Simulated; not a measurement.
## Li2O (111) on Mg(0001): work function and capacitance

Aim: how a film of Li2O (111) changes the work function of Mg(0001), and how thick it looks to a field.

Method: plane-wave DFT, PBE-D3(BJ), built-in PAW.

### Step 1. The structure

The cell holds 4 atoms: 4 Mg. Cell: a = 3.267 Å, b = 3.267 Å, c = 25.711 Å, α = 90.0°, β = 90.0°, γ = 120.0°. Vacuum lies along c.

### Step 2. The bare metal

The metal alone, strained to the film's lattice, gives the work function from which the change is counted. The dipole correction removes the false field that a one-sided slab makes across the periodic vacuum, so each face gets a flat vacuum level of its own.

The input, input.yaml:

```yaml
crystal:
  lattice:
    - [3.26683333, 0.0, 0.0]
    - [-1.63341666, 2.82916065, 0.0]
    - [0.0, 0.0, 25.7105393877]
  atoms:
    - { symbol: Mg, position: [0.33333333, 0.66666667, 0.3500509991] }
    - { symbol: Mg, position: [0.0, 0.0, 0.4500169997] }
    - { symbol: Mg, position: [0.33333333, 0.66666667, 0.5499830003] }
    - { symbol: Mg, position: [0.0, 0.0, 0.6499490009] }
kpoints:
  mp_grid: { grid: [12, 12, 1] }
hamiltonian:
  xc: pbe
  dispersion: d3bj
scf:
  occupations: { method: fermi_dirac, width: 0.1 }
  convergence: { dr2_threshold: 1.0e-09 }
efield:
  axis: 3
  dipole_correction: true
  ramp_position: 0.97
  ramp_width: 0.06
relax:
  f_tol: 0.005
  max_steps: 90
  constraints: [{ sites: [0, 1] }]
output:
  write_potential: true
  write_density: true
  volumetric_format: npy
```

On the command line:

```bash
$ dft run input.yaml --threads 4 --pin off --max-ram 8192MiB --backend cpu --events-out ev --progress --plain --runs-dir out
```

Numbers of over 12 decimals in the logs are rounded to 6 here.

The log of the run:

```text
Engine: dft, x86_64-unknown-linux-gnu
Pseudopotentials: kind: paw
Pseudopotential: Mg, paw, valence charge 10, recommended cutoff 420 eV (normal), Mg.paw
Functional definition: PBE
  parameter kappa = 0.804
  parameter beta = 0.066725
  exchange = pbe_x(kappa = kappa, mu = beta*pi^2/3)
  correlation = pbe_c(beta = beta)
Crystal: 4 atoms, lattice volume = 237.627 Å³
Basis set: ecut = 420 eV, 4705 PW (Γ), exchange–correlation on 48×48×360 points (8 copies of the dense FFT grid, shifted against one another)
Bands: 24, of which v1, the nominal top of the filled ones, is band 20 counted from 1 (19 counted from 0)
Symmetry: 6 space group operations
k-points: 19 of 144 (time reversal used)
Non-local potential: Mg, projectors of the file, l = 0: 3, l = 1: 2, l = 2: 1
PAW form: soft (Blöchl's): semilocal exchange-correlation on the pseudo side does not see the compensation charge
PAW one-centre angular grid: Mg, 110 points (default); XC on 64 Gauss nodes
Initial density: superposition of atomic densities (neutral atoms: chi_scale 0, normalization atom), corrected by the library's trained network
Initial wavefunctions: pseudopotential atomic-orbital guess
Functional: x = pbe(κ = 0.804, μ = 0.219515), c = pbe(β = 0.066725)
SCF iter   1: F=—  HF=-7695.413047 eV  |F-HF|=—  |Δ(HF+E_count)|=         —  Δρ=7.40e-4  dr2=5.63e-3  ethr=1.77e-3  p=0.000 e·Å  D=5.09e-14 V/Å  ΔV_dip=-0.00 eV  dr2_dipole=2.25e-9  V_vac-E_F(+/−)=3.78/3.78 eV  ⟨swp⟩=8.3  Hψ=2518  notcnv=0
efield: sawtooth ramp at fractional position 0.9700 (set: `efield.ramp_position`, or a place that a band, a saddle search or an elastic batch's reference lends), width 0.0600; the density the first Hamiltonian is built on has a dipole p = 0.000 e·Å; the dipole correction subtracts the counter field D = 5.09e-14 V/Å, which shifts the + side's vacuum level by -0.00 eV against the − side's; the planar-averaged density in the ramp window peaks in size at 1.4e-5 e/Å³
preconditioner: auto → LDOS  [metal: Δε(μ)=0.019 eV  Ē_g=4.480 eV  σ=0.100 eV  W_gap=0.05  n_scr=16 (ndim 8)  ℏωp=6.8 eV  f_vac=0.534  D(μ)=2.47/eV (n_scr^D=10)  β→1.0]
SCF iter   2: F=—  HF=-7695.413577 eV  |F-HF|=—  |Δ(HF+E_count)|=   5.30e-4  Δρ=2.89e-4  dr2=5.11e-4  ethr=1.41e-5  p=0.000 e·Å  D=1.91e-6 V/Å  ΔV_dip=-0.00 eV  dr2_dipole=2.21e-9  V_vac-E_F(+/−)=3.80/3.80 eV  ⟨swp⟩=2.1  Hψ=710  notcnv=0
SCF iter   3: F=—  HF=-7695.413580 eV  |F-HF|=—  |Δ(HF+E_count)|=   2.53e-6  Δρ=9.93e-5  dr2=5.53e-5  ethr=1.28e-6  p=0.000 e·Å  D=4.08e-7 V/Å  ΔV_dip=-0.00 eV  dr2_dipole=1.82e-11  V_vac-E_F(+/−)=3.78/3.78 eV  ⟨swp⟩=2.1  Hψ=577  notcnv=0
SCF iter   4: F=—  HF=-7695.413575 eV  |F-HF|=—  |Δ(HF+E_count)|=   4.74e-6  Δρ=3.12e-5  dr2=7.58e-6  ethr=1.38e-7  p=0.000 e·Å  D=1.17e-7 V/Å  ΔV_dip=-0.00 eV  dr2_dipole=1.05e-10  V_vac-E_F(+/−)=3.77/3.77 eV  ⟨swp⟩=2.0  Hψ=530  notcnv=0
SCF iter   5: F=—  HF=-7695.413579 eV  |F-HF|=—  |Δ(HF+E_count)|=   3.95e-6  Δρ=8.26e-6  dr2=7.47e-7  ethr=1.89e-8  p=-0.000 e·Å  D=-5.42e-8 V/Å  ΔV_dip=0.00 eV  dr2_dipole=1.91e-13  V_vac-E_F(+/−)=3.77/3.77 eV  ⟨swp⟩=2.1  Hψ=501  notcnv=0
SCF iter   6: F=—  HF=-7695.413560 eV  |F-HF|=—  |Δ(HF+E_count)|=   1.94e-5  Δρ=2.14e-6  dr2=2.93e-8  ethr=1.87e-9  p=-0.000 e·Å  D=-4.02e-8 V/Å  ΔV_dip=0.00 eV  dr2_dipole=1.04e-12  V_vac-E_F(+/−)=3.77/3.77 eV  ⟨swp⟩=2.1  Hψ=552  notcnv=0
SCF iter   7: F=-7695.413560 eV  HF=-7695.413560 eV  |F-HF|=8.40e-10  |Δ(HF+E_count)|=   6.65e-9  Δρ=5.60e-7  dr2=8.40e-10  ethr=2.50e-12  p=-0.000 e·Å  D=-6.11e-9 V/Å  ΔV_dip=0.00 eV  dr2_dipole=1.17e-13  V_vac-E_F(+/−)=3.77/3.77 eV  ⟨swp⟩=6.9  Hψ=3018  notcnv=0
SCF 1 converged in 7 iterations: F = -7695.413560 eV  dr2 = 8.40e-10
  greatest PAW one-centre occupation: 1.000 electrons in one spin orbital (limit 2), on the Mg atom at site 1 (counted from 0), in its partial waves of l = 0
relax step   1: F+E_penalty+E_count = -7695.41355978 eV  Δ(F+E_penalty+E_count) = +0.000e0 eV  max|allowed force component| = 5.775e-2 eV/Å  Δτ_max = 0.0000 Å  (7 SCF iters, accepted)
Initial density: handed on by an earlier stage of this run
Initial wavefunctions: those handed on with the density
iter 1 solved again at ethr=3.13e-5 eV; its pass at ethr=3.10e-3 eV (dr2=1.25e-2 eV) is discarded
SCF iter   1: F=—  HF=-7695.416846 eV  |F-HF|=—  |Δ(HF+E_count)|=         —  Δρ=5.96e-4  dr2=8.62e-3  ethr=3.13e-5  p=-0.000 e·Å  D=-1.71e-8 V/Å  ΔV_dip=0.00 eV  dr2_dipole=5.68e-4  V_vac-E_F(+/−)=3.78/3.78 eV  ⟨swp⟩=2.1  Hψ=1827  notcnv=0
efield: sawtooth ramp at fractional position 0.9700 (set: `efield.ramp_position`, or a place that a band, a saddle search or an elastic batch's reference lends), width 0.0600; the density the first Hamiltonian is built on has a dipole p = -0.000 e·Å; the dipole correction subtracts the counter field D = -1.71e-8 V/Å, which shifts the + side's vacuum level by +0.00 eV against the − side's; the planar-averaged density in the ramp window peaks in size at 1.9e-7 e/Å³
preconditioner: auto → LDOS  [metal: Δε(μ)=0.064 eV  Ē_g=4.485 eV  σ=0.100 eV  W_gap=0.16  n_scr=16 (ndim 8)  ℏωp=6.8 eV  f_vac=0.537  D(μ)=2.48/eV (n_scr^D=10)  β→1.0]
SCF iter   2: F=—  HF=-7695.416470 eV  |F-HF|=—  |Δ(HF+E_count)|=   3.76e-4  Δρ=1.78e-4  dr2=3.81e-4  ethr=2.16e-5  p=0.000 e·Å  D=2.40e-4 V/Å  ΔV_dip=-0.01 eV  dr2_dipole=6.82e-5  V_vac-E_F(+/−)=3.76/3.77 eV  ⟨swp⟩=1.6  Hψ=473  notcnv=0
SCF iter   3: F=—  HF=-7695.416479 eV  |F-HF|=—  |Δ(HF+E_count)|=   9.42e-6  Δρ=5.93e-5  dr2=3.89e-5  ethr=9.52e-7  p=0.000 e·Å  D=7.86e-5 V/Å  ΔV_dip=-0.00 eV  dr2_dipole=3.72e-10  V_vac-E_F(+/−)=3.76/3.77 eV  ⟨swp⟩=2.0  Hψ=539  notcnv=0
SCF iter   4: F=—  HF=-7695.416489 eV  |F-HF|=—  |Δ(HF+E_count)|=   9.68e-6  Δρ=1.08e-5  dr2=6.03e-7  ethr=9.73e-8  p=0.000 e·Å  D=5.09e-5 V/Å  ΔV_dip=-0.00 eV  dr2_dipole=3.11e-9  V_vac-E_F(+/−)=3.77/3.77 eV  ⟨swp⟩=2.0  Hψ=521  notcnv=0
SCF iter   5: F=—  HF=-7695.416465 eV  |F-HF|=—  |Δ(HF+E_count)|=   2.38e-5  Δρ=3.16e-6  dr2=6.74e-8  ethr=1.51e-9  p=-0.000 e·Å  D=-5.02e-6 V/Å  ΔV_dip=0.00 eV  dr2_dipole=1.01e-8  V_vac-E_F(+/−)=3.77/3.77 eV  ⟨swp⟩=2.2  Hψ=760  notcnv=0
SCF iter   6: F=—  HF=-7695.416465 eV  |F-HF|=—  |Δ(HF+E_count)|=   1.90e-8  Δρ=9.41e-7  dr2=3.87e-9  ethr=1.68e-10  p=-0.000 e·Å  D=-2.87e-5 V/Å  ΔV_dip=0.00 eV  dr2_dipole=1.93e-10  V_vac-E_F(+/−)=3.77/3.77 eV  ⟨swp⟩=2.0  Hψ=822  notcnv=0
SCF iter   7: F=-7695.416465 eV  HF=-7695.416465 eV  |F-HF|=7.00e-11  |Δ(HF+E_count)|=  8.17e-10  Δρ=3.40e-7  dr2=3.30e-10  ethr=2.50e-12  p=-0.000 e·Å  D=-3.71e-5 V/Å  ΔV_dip=0.00 eV  dr2_dipole=3.81e-11  V_vac-E_F(+/−)=3.77/3.77 eV  ⟨swp⟩=8.2  Hψ=2551  notcnv=0
SCF 2 converged in 7 iterations: F = -7695.416465 eV  dr2 = 3.30e-10
  greatest PAW one-centre occupation: 1.000 electrons in one spin orbital (limit 2), on the Mg atom at site 2 (counted from 0), in its partial waves of l = 0
relax step   2: F+E_penalty+E_count = -7695.41646535 eV  Δ(F+E_penalty+E_count) = -2.906e-3 eV  max|allowed force component| = 1.516e-2 eV/Å  Δτ_max = 0.0643 Å  (7 SCF iters, accepted)
SCF iter   1: F=—  HF=-7695.416652 eV  |F-HF|=—  |Δ(HF+E_count)|=         —  Δρ=1.75e-4  dr2=8.64e-4  ethr=1.85e-5  p=-0.000 e·Å  D=-3.71e-5 V/Å  ΔV_dip=0.00 eV  dr2_dipole=1.91e-4  V_vac-E_F(+/−)=3.77/3.77 eV  ⟨swp⟩=3.7  Hψ=1049  notcnv=0
efield: sawtooth ramp at fractional position 0.9700 (set: `efield.ramp_position`, or a place that a band, a saddle search or an elastic batch's reference lends), width 0.0600; the density the first Hamiltonian is built on has a dipole p = -0.000 e·Å; the dipole correction subtracts the counter field D = -3.71e-5 V/Å, which shifts the + side's vacuum level by +0.00 eV against the − side's; the planar-averaged density in the ramp window peaks in size at 2.5e-7 e/Å³
preconditioner: auto → LDOS  [metal: Δε(μ)=0.065 eV  Ē_g=4.487 eV  σ=0.100 eV  W_gap=0.16  n_scr=16 (ndim 8)  ℏωp=6.8 eV  f_vac=0.537  D(μ)=2.50/eV (n_scr^D=10)  β→1.0]
SCF iter   2: F=—  HF=-7695.416636 eV  |F-HF|=—  |Δ(HF+E_count)|=   1.54e-5  Δρ=5.56e-5  dr2=1.26e-4  ethr=2.16e-6  p=0.000 e·Å  D=2.59e-4 V/Å  ΔV_dip=-0.01 eV  dr2_dipole=6.38e-5  V_vac-E_F(+/−)=3.76/3.77 eV  ⟨swp⟩=1.5  Hψ=626  notcnv=0
SCF iter   3: F=—  HF=-7695.416633 eV  |F-HF|=—  |Δ(HF+E_count)|=   3.06e-6  Δρ=1.70e-5  dr2=9.34e-6  ethr=3.14e-7  p=0.000 e·Å  D=3.77e-5 V/Å  ΔV_dip=-0.00 eV  dr2_dipole=3.79e-6  V_vac-E_F(+/−)=3.77/3.77 eV  ⟨swp⟩=1.5  Hψ=466  notcnv=0
SCF iter   4: F=—  HF=-7695.416649 eV  |F-HF|=—  |Δ(HF+E_count)|=   1.58e-5  Δρ=5.15e-6  dr2=1.95e-7  ethr=2.34e-8  p=-0.000 e·Å  D=-5.35e-5 V/Å  ΔV_dip=0.00 eV  dr2_dipole=1.85e-8  V_vac-E_F(+/−)=3.77/3.77 eV  ⟨swp⟩=2.0  Hψ=519  notcnv=0
SCF iter   5: F=—  HF=-7695.416626 eV  |F-HF|=—  |Δ(HF+E_count)|=   2.33e-5  Δρ=1.21e-6  dr2=1.10e-8  ethr=4.87e-10  p=-0.000 e·Å  D=-6.38e-5 V/Å  ΔV_dip=0.00 eV  dr2_dipole=9.41e-10  V_vac-E_F(+/−)=3.77/3.77 eV  ⟨swp⟩=2.1  Hψ=823  notcnv=0
SCF iter   6: F=—  HF=-7695.416626 eV  |F-HF|=—  |Δ(HF+E_count)|=   9.03e-9  Δρ=4.09e-7  dr2=1.25e-9  ethr=2.50e-12  p=-0.000 e·Å  D=-7.04e-5 V/Å  ΔV_dip=0.00 eV  dr2_dipole=6.67e-11  V_vac-E_F(+/−)=3.77/3.77 eV  ⟨swp⟩=8.2  Hψ=2543  notcnv=0
SCF iter   7: F=-7695.416626 eV  HF=-7695.416626 eV  |F-HF|=5.46e-12  |Δ(HF+E_count)|=  8.00e-11  Δρ=9.91e-8  dr2=8.22e-11  ethr=2.50e-12  p=-0.000 e·Å  D=-7.35e-5 V/Å  ΔV_dip=0.00 eV  dr2_dipole=6.50e-12  V_vac-E_F(+/−)=3.77/3.77 eV  ⟨swp⟩=6.9  Hψ=2229  notcnv=0
SCF 3 converged in 7 iterations: F = -7695.416626 eV  dr2 = 8.22e-11
relax step   3: F+E_penalty+E_count = -7695.41662589 eV  Δ(F+E_penalty+E_count) = -1.605e-4 eV  max|allowed force component| = 2.433e-3 eV/Å  Δτ_max = 0.0219 Å  (7 SCF iters, accepted)
NSCF: frozen V_eff on 19 k-points
the band table was solved once a step of the walk had ended and its energy, with any forces and stress, was formed, with the checks that follow a solve (2457 applications of the Hamiltonian). They found nothing against the state; the energy, forces and stress were not computed again (output.eigenvalues in the input reference)
WARN: The output density's exchange-correlation potential varies sharply where the density is thin. Do not read a vacuum level from v_tot or v_xc, or from such a field of the output density. On a cell that repeats whose density bears no net charge and no dipole along the vacuum's axis use v_es (v_loc + v_h of the components); under efield.dipole_correction with no amplitude use v_es + v_field, which holds any externa [...]
SCF converged after 7 iterations
Free energy (F): -7695.416626 eV
Harris-Foulkes:  -7695.416626 eV  (|F-HF|=5.46e-12)
Internal energy: -7695.340270 eV  (E = F + TS)
E sigma→0 (E₀):  -7695.378448 eV
Entropy (-TS):   -0.076356 eV (-19.089 meV/atom)
Fermi energy:    -0.061958 eV
Dipole field:    D = -0.000077 V/Å  (p = -0.000101 e·Å, saw-weighted, corrected)
Work function:   Φ+ = 3.7679 eV   Φ− = 3.7660 eV
Levels:          The Fermi level and band energies are counted from a zero that moves with the ramp; work functions are not
--- Per-component energies (eV) ---
  E_band       = -1659.561641
  E_kinetic    = 297.219869
  E_local      = -31884.304001  (includes V_loc(G=0)·N_el)
  E_nonlocal   = 383.135677
  E_hartree    = 14901.687741
  E_xc         = -111.887329
  E_vxc        = -144.251727  (∫ρ·V_xc dr)
  E_paw        = -1170.853557  (= ΣΔE_a)
  E_vpaw       = -114.737919  (= ΣTr[D̂ρ^β])
  E_aug_tail   = -0.000012  (compensation charges beyond the density's cutoff)
  E_efield     = 0.000000  (sawtooth field / dipole correction)
  E_vefield    = -0.000115  (∫n·V_field dr)
  E_ewald      = 9890.525868
  E_disp       = -0.864527  (pairwise vdW)
  E_smearing   = -0.076356  (= −TS)
  E_closure    = 0.000000  (closes the sum)
  Σ components = -7695.416626   (vs F -7695.416626, Δ=0.00e0)
--- Forces (eV/Å), atoms counted from 1 ---
  atom   1  Mg     0.00000000    -0.00000000     0.02922373
  atom   2  Mg     0.00000000     0.00000000    -0.03047138
  atom   3  Mg    -0.00000000    -0.00000000     0.00243272
  atom   4  Mg     0.00000000     0.00000000    -0.00118551
  max |Σ_I F_I| component: 4.43e-7 eV/Å
--- Band table (eV; the first three rows and the last of 19) ---
  k-point 0: bands = [... 16 lower, -6.5693, -5.7294, -4.4152, -2.5746, -0.8546, 1.3989, 2.8649, 3.6659]
  k-point 1: bands = [... 16 lower, -6.4383, -5.5994, -4.2863, -2.4466, -0.7328, 1.5217, 2.9907, 3.7928]
  k-point 2: bands = [... 16 lower, -6.0467, -5.2104, -3.9010, -2.0642, -0.3676, 1.8841, 3.3638, 4.1686]
  k-point 18: bands = [... 16 lower, -0.5413, -0.5351, -0.4688, 0.2075, 0.2172, 0.2866, 1.4786, 1.9470]
--- Relaxed structure (3 steps of the walk, 3 accepted, 0 SCFs on fresh bases) ---
  F+E_penalty+E_count = -7695.41662589 eV   max|allowed force component| = 2.433e-3 eV/Å
  atoms:
    - { symbol: Mg, position: [0.333333, 0.666667, 0.3500509991] }
    - { symbol: Mg, position: [-1.8503717008154225e-17, 2.7755575615628914e-17, 0.450017] }
    - { symbol: Mg, position: [0.333333, 0.666667, 0.547493] }
    - { symbol: Mg, position: [-1.963052451642153e-17, 2.7192171860632958e-17, 0.646599] }
```

Run time: 22 s. Hardware: 4 threads of Intel Xeon at 2.50GHz (Skylake/Cascade Lake), shared host; peak memory 0.51 GiB.

Step by step:

```
step  energy less that of the first step (eV)  largest force component (eV/Å)
   1                                   0.0000                          0.0578
   2                                  -0.0029                          0.0152
   3                                  -0.0031                          0.0024
```

Forces are held to the 6 operations that the run works with; a distortion that breaks them can't arise in this run.

The atoms that moved most (Å):

```
atom     dx     dy      dz  length
 Mg4  0.000  0.000  -0.086   0.086
 Mg3  0.000  0.000  -0.064   0.064
```

The relaxed structure:

```cif
data_structure
_symmetry_space_group_name_H-M 'P 1'
_symmetry_Int_Tables_number 1
_cell_length_a 3.2668
_cell_length_b 3.2668
_cell_length_c 25.7105
_cell_angle_alpha 90.000
_cell_angle_beta 90.000
_cell_angle_gamma 120.000
_cell_volume 237.63
loop_
_atom_site_label
_atom_site_type_symbol
_atom_site_fract_x
_atom_site_fract_y
_atom_site_fract_z
_atom_site_occupancy
Mg1 Mg 0.33333 0.66667 0.35005 1
Mg2 Mg 0.00000 0.00000 0.45002 1
Mg3 Mg 0.33333 0.66667 0.54749 1
Mg4 Mg 0.00000 0.00000 0.64660 1
```

This step gave:

| Quantity | Value |
| --- | --- |
| energy at zero smearing | -7695.3784 eV |
| work function, upper face | 3.768 eV |
| dipole along the normal | -1.01e-4 e·Å |

Running mean over 2.57 and then 2.667 Å of the planar mean; the ramp of the sawtooth is left out. The electron's electrostatic potential energy less the Fermi level by z:

```
z (Å)  electron's electrostatic potential energy less the Fermi level (eV)
  3.0                                                                 3.77
  3.5                                                                 3.76
  4.0                                                                 3.76
  4.5                                                                 3.75
  5.0                                                                 3.71
  5.5                                                                 3.62
  6.0                                                                 3.36
  6.5                                                                 2.71
  7.0                                                                 1.59
  7.5                                                                0.245
  8.0                                                                -1.13
  8.5                                                                -2.38
  9.0                                                                -3.33
  9.5                                                                -3.77
 10.0                                                                -3.89
 10.5                                                                -3.90
 11.0                                                                -3.90
 11.5                                                                -3.94
 12.0                                                                -3.99
 12.5                                                                -4.01
 13.0                                                                -4.01
 13.5                                                                -4.01
 14.0                                                                -3.98
 14.5                                                                -3.95
 15.0                                                                -3.95
 15.5                                                                -3.95
 16.0                                                                -3.87
 16.5                                                                -3.51
 17.0                                                                -2.67
 17.5                                                                -1.45
 18.0                                                              -0.0987
 18.5                                                                 1.27
 19.0                                                                 2.47
 19.5                                                                 3.24
 20.0                                                                 3.58
 20.5                                                                 3.70
 21.0                                                                 3.75
 21.5                                                                 3.76
 22.0                                                                 3.77
 22.5                                                                 3.77
```

The relaxation took 3 steps and lowered the energy by 0.0031 eV; the largest force on the free atoms ends at 0.0024 eV/Å.

The work function of the upper face is 3.77 eV.

(Continued in part 2 of 6.)

[Logs are printed without paths, hosts, clocks, repeated set-up lines and the standing remarks that a program may print on its own settings, such as how far it seeks lower states.]

[Hosts, paths, dates, database ids (printed as entryN), source tags and the programs' standing remarks are cut or masked in the printed files.]

[Maps of the electrostatic potential energy from the program leave out the sawtooth potential of an applied field or a dipole correction, so their vacuum need not be flat; planar profiles and work functions include it.]
